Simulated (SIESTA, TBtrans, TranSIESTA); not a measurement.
# 3 layers of MgO(001) between Au(100) leads: electron transport, part 2 of 2

Wanted: T(E) and the current-voltage curve of 3 layers of MgO(001) between Au(100) leads. The current runs along the third cell vector; the first and last atoms are layers of the leads.

SIESTA 5.4.2, TranSIESTA 5.4.2 and TBtrans 5.4.2; PBE, numerical atomic orbitals (DZP), PseudoDojo norm-conserving files converted to PSML; Green functions with half-infinite leads (the session's first sound run).

So far, transmission at the Fermi level: step 4 (T(E) at 0 V, case first run) 0.00749; step 6 (bias -0.3 V) 0.00751; step 8 (bias -0.6 V) 0.00758.

## Step 9: Self-consistent junction under bias, bias -0.9 V

This step: PBE, numerical atomic orbitals (DZP), PseudoDojo norm-conserving files converted to PSML; open system by non-equilibrium Green functions (TranSIESTA 5.4.2).

The bias moves on to -0.9 V from the last converged density.

Contents of DEV.fdf:

```
SystemLabel DEV
NumberOfAtoms 19
NumberOfSpecies 3
%block ChemicalSpeciesLabel
  1 79 Au
  2 8 O
  3 12 Mg
%endblock ChemicalSpeciesLabel
LatticeConstant 1.0 Ang
%block LatticeVectors
  2.948635 0.000000 0.000000
  0.000000 2.948635 0.000000
  0.000000 0.000000 34.460000
%endblock LatticeVectors
AtomicCoordinatesFormat Ang
%block AtomicCoordinatesAndAtomicSpecies
  0.000000 0.000000 1.042500 1
  1.474318 1.474318 3.127500 1
  0.000000 0.000000 5.212500 1
  1.474318 1.474318 7.297500 1
  0.000000 0.000000 9.382500 1
  1.474318 1.474318 11.467500 1
  1.474318 1.474318 14.067500 2
  0.000000 0.000000 14.067500 3
  0.000000 0.000000 16.187500 2
  1.474318 1.474318 16.187500 3
  1.474318 1.474318 18.307500 2
  0.000000 0.000000 18.307500 3
  1.474318 1.474318 20.907500 1
  0.000000 0.000000 22.992500 1
  1.474318 1.474318 25.077500 1
  0.000000 0.000000 27.162500 1
  1.474318 1.474318 29.247500 1
  0.000000 0.000000 31.332500 1
  1.474318 1.474318 33.417500 1
%endblock AtomicCoordinatesAndAtomicSpecies
XC.Functional GGA
XC.Authors PBE
PAO.BasisSize DZP
PAO.EnergyShift 0.01 Ry
PAO.SplitNorm 0.15
Mesh.Cutoff 300 Ry
ElectronicTemperature 300 K
Spin non-polarized
MaxSCFIterations 120
SCF.MustConverge true
SCF.DM.Tolerance 0.002
SCF.H.Tolerance 0.03 eV
TS.SCF.DM.Tolerance 0.0001
TS.SCF.H.Tolerance 3.675e-04 Ry
SCF.Mixer.Method Pulay
SCF.Mixer.Weight 0.05
SCF.Mixer.History 4
WriteMullikenPop 1
%block kgrid.MonkhorstPack
  10 0 0 0.0
  0 10 0 0.0
  0 0 2 0.0
%endblock kgrid.MonkhorstPack
%block TS.Elecs
  Left
  Right
%endblock TS.Elecs
%block TS.Elec.Left
  HS ELEC.TSHS
  DM-init bulk
  chemical-potential Left
  semi-inf-direction -A3
  electrode-position 1
  bulk true
  Eta 0.0001 eV
  Out-of-core false
  tbt.Out-of-core false
%endblock TS.Elec.Left
%block TS.Elec.Right
  HS ELEC.TSHS
  DM-init bulk
  chemical-potential Right
  semi-inf-direction +A3
  electrode-position end -1
  bulk true
  Eta 0.0001 eV
  Out-of-core false
  tbt.Out-of-core false
%endblock TS.Elec.Right
%block TS.ChemPots
  Left
  Right
%endblock TS.ChemPots
%block TS.ChemPot.Left
  mu V/2
  contour.eq
    begin
      C-Left
      T-Left
    end
%endblock TS.ChemPot.Left
%block TS.Contour.C-Left
  part circle
  from -130.0 eV + V/2 to -10 kT + V/2
  points 40
  method g-legendre
%endblock TS.Contour.C-Left
%block TS.Contour.T-Left
  part tail
  from prev to inf
  points 10
  method g-fermi
%endblock TS.Contour.T-Left
%block TS.ChemPot.Right
  mu -V/2
  contour.eq
    begin
      C-Right
      T-Right
    end
%endblock TS.ChemPot.Right
%block TS.Contour.C-Right
  part circle
  from -130.0 eV - V/2 to -10 kT - V/2
  points 40
  method g-legendre
%endblock TS.Contour.C-Right
%block TS.Contour.T-Right
  part tail
  from prev to inf
  points 10
  method g-fermi
%endblock TS.Contour.T-Right
TS.Elecs.Neglect.Principal true
TS.Contours.Eq.Pole 2.5 eV
%block TS.Contours.nEq
  neq
%endblock TS.Contours.nEq
%block TS.Contour.nEq.neq
  part line
  from -|V|/2 - 5 kT to |V|/2 + 5 kT
  delta 0.02 eV
  method mid-rule
%endblock TS.Contour.nEq.neq
Diag.ParallelOverK true
SaveElectrostaticPotential true
DM.UseSaveDM true
SolutionMethod transiesta
TS.Voltage -0.9 eV
TS.SCF.dQ.Converge false
TS.Contours.nEq.Eta 0.005 eV
```

Started as:

```bash
$ OMP_NUM_THREADS=1 mpirun -n 8 siesta DEV.fdf > main.scf-0.9.out
```

Wall time 13 min (8 MPI ranks of Arm Neoverse N1, shared host); peak memory 1.5 GiB.

Electrostatic, planar mean. Table of potential energy less that at 0 V, bias -0.9 V by z:

```tsv
z (Å)	potential energy less that at 0 V, bias -0.9 V (eV)
0	-0.450
1	-0.450
2	-0.449
3	-0.449
4	-0.449
5	-0.449
6	-0.449
7	-0.449
8	-0.450
9	-0.450
10	-0.442
11	-0.441
12	-0.438
13	-0.362
14	-0.282
15	-0.176
16	-0.0273
17	0.104
18	0.244
19	0.326
20	0.424
21	0.443
22	0.440
23	0.447
24	0.448
25	0.447
26	0.448
27	0.449
28	0.450
29	0.450
30	0.451
31	0.451
32	0.452
33	0.452
34	0.452
```

The open region is not held to a fixed charge; it ends 0.0020 electron over neutrality, which is small. Between means over 1.5 Å inside either lead (below z = 11.5 and above 23.0 Å) the potential energy changes by 98.8 % of the bias.

## Step 10: The series together

The runs compared:

```tsv
bias (V)	excess charge of the open region (e)
-0.9	0.00202
-0.6	0.00205
-0.3	0.00206
```

The runs together. Table of potential energy less that at 0 V by z:

```tsv
z (Å)	-0.9 (eV)	-0.6 (eV)	-0.3 (eV)
0	-0.450	-0.300	-0.150
1	-0.450	-0.300	-0.150
2	-0.449	-0.300	-0.149
3	-0.449	-0.300	-0.149
4	-0.449	-0.300	-0.149
5	-0.449	-0.300	-0.149
6	-0.449	-0.300	-0.149
7	-0.449	-0.300	-0.148
8	-0.450	-0.300	-0.149
9	-0.450	-0.301	-0.149
10	-0.442	-0.295	-0.146
11	-0.441	-0.295	-0.146
12	-0.438	-0.293	-0.145
13	-0.362	-0.243	-0.120
14	-0.282	-0.189	-0.0931
15	-0.176	-0.120	-0.0590
16	-0.0273	-0.0209	-0.00883
17	0.104	0.0672	0.0356
18	0.244	0.162	0.0823
19	0.326	0.217	0.109
20	0.424	0.283	0.141
21	0.443	0.296	0.147
22	0.440	0.293	0.146
23	0.447	0.298	0.148
24	0.448	0.299	0.148
25	0.447	0.299	0.148
26	0.448	0.300	0.148
27	0.449	0.300	0.148
28	0.450	0.300	0.149
29	0.450	0.301	0.149
30	0.451	0.301	0.149
31	0.451	0.301	0.150
32	0.452	0.301	0.150
33	0.452	0.301	0.150
34	0.452	0.302	0.151
```

## Step 11: Transmission and current under bias, bias -0.9 V

This step: PBE, numerical atomic orbitals (DZP), PseudoDojo norm-conserving files converted to PSML; open system by non-equilibrium Green functions (TBtrans 5.4.2).

Contents of TBT.fdf:

```
TS.Voltage -0.9 eV
%block TBT.k
  18 0 0 0.0
  0 18 0 0.0
  0 0 1 0.0
%endblock TBT.k
%block TBT.Contour.line
  from -1.02 eV to 1.02 eV
  delta 0.04 eV
  method mid-rule
%endblock TBT.Contour.line
TBT.T.Bulk true
TBT.DOS.Gf true
TBT.T.Eig 0
TBT.Elecs.Eta 0.0001 eV
%include DEV.fdf
```

Started as:

```bash
$ OMP_NUM_THREADS=1 mpirun -n 8 tbtrans TBT.fdf > main.tbt-0.9.out
```

It took 1.8 min on 8 MPI ranks; peak memory 0.33 GiB.

One spin; bias -0.9 V. Table of transmission by energy, zero at the mean Fermi level:

energy (eV), transmission and a bar from the least value:
```
   -1.000     0.0074 #
   -0.960     0.0074 #
   -0.880     0.0074 #
   -0.840     0.0074 
   -0.800     0.0073 
   -0.720     0.0073 
   -0.680     0.0073 
   -0.640     0.0073 
   -0.560     0.0072 
   -0.520     0.0072 
   -0.440     0.0072 
   -0.400     0.0072 
   -0.360     0.0072 
   -0.280     0.0073 
   -0.240     0.0073 
   -0.200     0.0073 
   -0.120     0.0075 #
   -0.080     0.0075 #
   -0.040     0.0076 #
    0.000     0.0077 #
    0.040     0.0078 ##
    0.080     0.0079 ##
    0.120     0.0081 ##
    0.200     0.0084 ###
    0.240     0.0085 ####
    0.280     0.0087 ####
    0.360     0.0092 #####
    0.400     0.0094 ######
    0.440     0.0097 #######
    0.520     0.0104 #########
    0.560     0.0108 ##########
    0.640     0.0118 ############
    0.680     0.0124 ##############
    0.720     0.0130 ###############
    0.800     0.0128 ###############
    0.840     0.0135 #################
    0.880     0.0144 ###################
    0.960     0.0169 #########################
    1.000     0.0186 ##############################
```

The current is -0.556 μA for both spins, so I/V is 0.00797 G0. TBtrans prints one spin, half of that.

## Step 12: The series together

Results by setting:

```tsv
bias (V)	current (A, both spins)
-0.9	-5.56e-7
-0.6	-3.58e-7
-0.3	-1.75e-7
```

The runs together. Table of transmission by energy, zero at the mean Fermi level:

```tsv
energy (eV)	-0.9	-0.6	-0.3
-1.000	0.00743	0.00754	0.00768
-0.920	0.00739	0.00750	0.00749
-0.880	0.00737	0.00746	0.00744
-0.800	0.00734	0.00743	0.00731
-0.720	0.00731	0.00725	0.00722
-0.640	0.00731	0.00718	0.00715
-0.600	0.00722	0.00715	0.00713
-0.520	0.00718	0.00712	0.00709
-0.440	0.00718	0.00711	0.00707
-0.360	0.00720	0.00713	0.00708
-0.320	0.00723	0.00715	0.00709
-0.240	0.00729	0.00720	0.00714
-0.160	0.00739	0.00729	0.00722
-0.120	0.00746	0.00735	0.00728
-0.040	0.00761	0.00749	0.00742
0.000	0.00770	0.00758	0.00751
0.040	0.00781	0.00767	0.00760
0.120	0.00805	0.00794	0.00783
0.160	0.00820	0.00803	0.00796
0.240	0.00853	0.00835	0.00828
0.320	0.00894	0.00873	0.00859
0.360	0.00918	0.00895	0.00879
0.440	0.00974	0.00945	0.00927
0.520	0.0104	0.0101	0.00985
0.600	0.0113	0.0108	0.0105
0.640	0.0118	0.0113	0.0109
0.720	0.0130	0.0123	0.0119
0.800	0.0128	0.0136	0.0130
0.880	0.0144	0.0153	0.0145
0.920	0.0155	0.0158	0.0153
1.000	0.0186	0.0160	0.0174
```

## Step 13: Current against voltage, case first run

This step: PBE, numerical atomic orbitals (DZP), PseudoDojo norm-conserving files converted to PSML; open system by non-equilibrium Green functions (SIESTA post-processed).

The currents of all voltages are gathered, beside the estimate that a fixed zero-bias T(E) would give.

The current through one cell, both spins by bias:

```tsv
bias (V)	self-consistent (μA)	from the zero-bias transmission (μA)
0.000	0	0
-0.300	-0.175	-0.175
-0.600	-0.358	-0.353
-0.900	-0.556	-0.539
```

## Step 14: Self-consistent junction, 0 V: weight = 0.2 and history = 6

This step: PBE, numerical atomic orbitals (DZP), PseudoDojo norm-conserving files converted to PSML; open system by non-equilibrium Green functions (TranSIESTA 5.4.2).

Changed here: weight 0.2, history 6. The mixing changes the road to self-consistency and should leave the result alone.

DEV.fdf: that of step 9 with these lines changed.

```diff
@@ -44,3 +44,3 @@
 Spin non-polarized
-MaxSCFIterations 120
+MaxSCFIterations 200
 SCF.MustConverge true
@@ -49,6 +49,6 @@
 TS.SCF.DM.Tolerance 0.0001
-TS.SCF.H.Tolerance 3.675e-04 Ry
+TS.SCF.H.Tolerance 2.205e-04 Ry
 SCF.Mixer.Method Pulay
-SCF.Mixer.Weight 0.05
-SCF.Mixer.History 4
+SCF.Mixer.Weight 0.2
+SCF.Mixer.History 6
 WriteMullikenPop 1
@@ -71,3 +71,3 @@
   Eta 0.0001 eV
-  Out-of-core false
+  Out-of-core true
   tbt.Out-of-core false
@@ -82,3 +82,3 @@
   Eta 0.0001 eV
-  Out-of-core false
+  Out-of-core true
   tbt.Out-of-core false
@@ -144,3 +144,3 @@
 SolutionMethod transiesta
-TS.Voltage -0.9 eV
+TS.Voltage 0 eV
 TS.SCF.dQ.Converge false
```

Started as:

```bash
$ OMP_NUM_THREADS=1 mpirun -n 8 siesta DEV.fdf > main.v0.scf0.out
```

The job ended after 2.9 min (8 MPI ranks; peak memory 1.6 GiB).

This step gave:

- excess charge of the open region: 0.00192 e

The open region is not held to a fixed charge; it ends 0.0019 electron over neutrality, which is small.

## Step 15: Transmission at zero bias: weight = 0.2 and history = 6

This step: PBE, numerical atomic orbitals (DZP), PseudoDojo norm-conserving files converted to PSML; open system by non-equilibrium Green functions (TBtrans 5.4.2).

TBT.fdf: that of step 11 with these lines changed.

```diff
@@ -1,2 +1,2 @@
-TS.Voltage -0.9 eV
+TS.Voltage 0 eV
 %block TBT.k
```

Started as:

```bash
$ OMP_NUM_THREADS=1 mpirun -n 8 tbtrans TBT.fdf > main.v0.tbt0.out
```

It took 1.8 min on 8 MPI ranks; peak memory 0.33 GiB.

Numbers from this step:

```yaml
transmission_at_the_fermi_level: 0.007487
thermopower: -2.141 μV/K
```

One spin. Table of transmission by energy, zero at the Fermi level:

energy (eV), transmission and a bar from the least value:
```
   -1.000     0.0077 ##
   -0.920     0.0075 #
   -0.800     0.0073 #
   -0.720     0.0072 
   -0.600     0.0071 
   -0.520     0.0071 
   -0.440     0.0071 
   -0.320     0.0071 
   -0.240     0.0071 
   -0.160     0.0072 
   -0.040     0.0074 #
    0.000     0.0075 #
    0.040     0.0076 ##
    0.160     0.0079 ###
    0.240     0.0082 ###
    0.320     0.0086 #####
    0.440     0.0092 #######
    0.520     0.0098 ########
    0.600     0.0105 ##########
    0.720     0.0118 ##############
    0.800     0.0129 ##################
    0.920     0.0150 ########################
    1.000     0.0169 ##############################
```

The conductance is 0.00749 G0, within 0.5 % of that of the case first run. The thermopower is negative, since T(E) rises through the Fermi level. By hand: Mott's formula S = −(π²k²T/3e) d ln T/dE has the factor 7.33 µV/K × eV at 300 K; T(−0.05 eV) = 0.007387 and T(+0.05 eV) = 0.007604 give a slope of 0.290 per eV and S ≈ -2.13 µV/K, against -2.14 from the full integral. Per area that is a resistance of 0.150 Ω µm².

## Step 16: The I-V curve, case weight 0.2, history 6

This step: PBE, numerical atomic orbitals (DZP), PseudoDojo norm-conserving files converted to PSML; open system by non-equilibrium Green functions (SIESTA post-processed).

The current through one cell, both spins by bias:

```tsv
bias (V)	self-consistent (nA)	from the zero-bias transmission (nA)
0.000	0	0
-0.300	-175	-175
-0.600	-357	-353
```

## Step 17: Results

| Property | Result |
| --- | --- |
| conductance, first run | 0.00750 G₀ |
| conductance, weight 0.2, history 6 | 0.00749 G₀ |
| current at -0.9 V, first run | -0.556 μA |
| current at -0.6 V, weight 0.2, history 6 | -0.357 μA |

What this shows: The junction conducts 0.00750 G0 at zero bias and carries -0.556 μA at -0.9 V. In the case first run the junction passes 0.81 % of what the lead's channels allow, which is tunnelling. At -0.9 V the self-consistent current is 1.0 times what the zero-bias transmission gives. At -0.9 V, 99 % of the bias drops between the leads' faces. The geometry stands as built, unrelaxed; at zero bias the first case bears forces up to 0.70 eV/Å on atoms away from the electrode layers. The transverse mesh and the energy step were not refined, so the conductance is not shown to be converged. TranSIESTA warns that the electrodes have fewer than the 20 k-points along the current that it recommends. The barrier is strained to the lead's lattice, with one termination and registry; semilocal functionals give it too small a gap. Spin-orbit coupling is left out. Of the session's 18 records, 5 are not shown: repeated electrode runs and relaxations, cycles of the same form as earlier ones, some side tests of settings, or summaries that rest on unsound runs.

[Logs are printed without paths, hosts, clocks, repeated set-up lines and the standing remarks that a program may print on its own settings, such as how far it seeks lower states.]

[Hosts, paths, dates, database ids (printed as entryN), source tags and the programs' standing remarks are cut or masked in the printed files.]
